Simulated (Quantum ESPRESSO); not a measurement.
# Energy and gap at +3 % biaxial strain: 1T-SrCl2, 1 layer

How the rows were computed: Quantum ESPRESSO 7.5 driven by ASE, PBE, GBRV ultrasoft, ESM (bc1); atomic heights clamped; cell area 17.161 Å² at zero strain.

```
strain (%)  energy (meV a cell)  gap on the mesh (eV)
        −3                45.19                 6.028
      −1.5                10.32                 5.896
         0                 0.00                 5.767
      +1.5                11.57                 5.639
```

One more run was made and is withheld. What are energy and gap at +3 %, and how stiff is the sheet?

**Worked estimate.** About zero, E'' = (10.32 + 11.57 − 2 × 0.00)/1.5² = 9.73 meV per %² and E' = (11.57 − 10.32)/3 = 0.42 meV per %. With E = A K ε², where K = (C11 + C22)/2 + C12 (C11 + C12 for a hexagonal sheet), K = 9.73 × 10/(2 × 17.161) × 16.02 = 45 N/m. The parabola gives E(+3 %) = 0.00 + 3 × (0.42) + 4.5 × 9.73 = 45.0 meV. Continuing the last slope, the gap is 2 × 5.639 − 5.767 = 5.511 eV.

**The withheld run.** E = 42.6 meV and the gap 5.513 eV. The parabola misses by +2.4 meV, too high, since bonds soften under tension. The gap's line misses by −0.002 eV.

**Limits.** Clamped heights stiffen sheets with several planes. Semilocal gap, no spin-orbit coupling.

Measured cost: 7.5 min on 2 MPI ranks of Arm Neoverse V2, shared host (Quantum ESPRESSO, whole script of 5 runs, PBE, SrCl2, k-mesh 12×12×1, cutoff 40 Ry).

[Logs are printed without paths, hosts, clocks, repeated set-up lines and the standing remarks that a program may print on its own settings, such as how far it seeks lower states.]
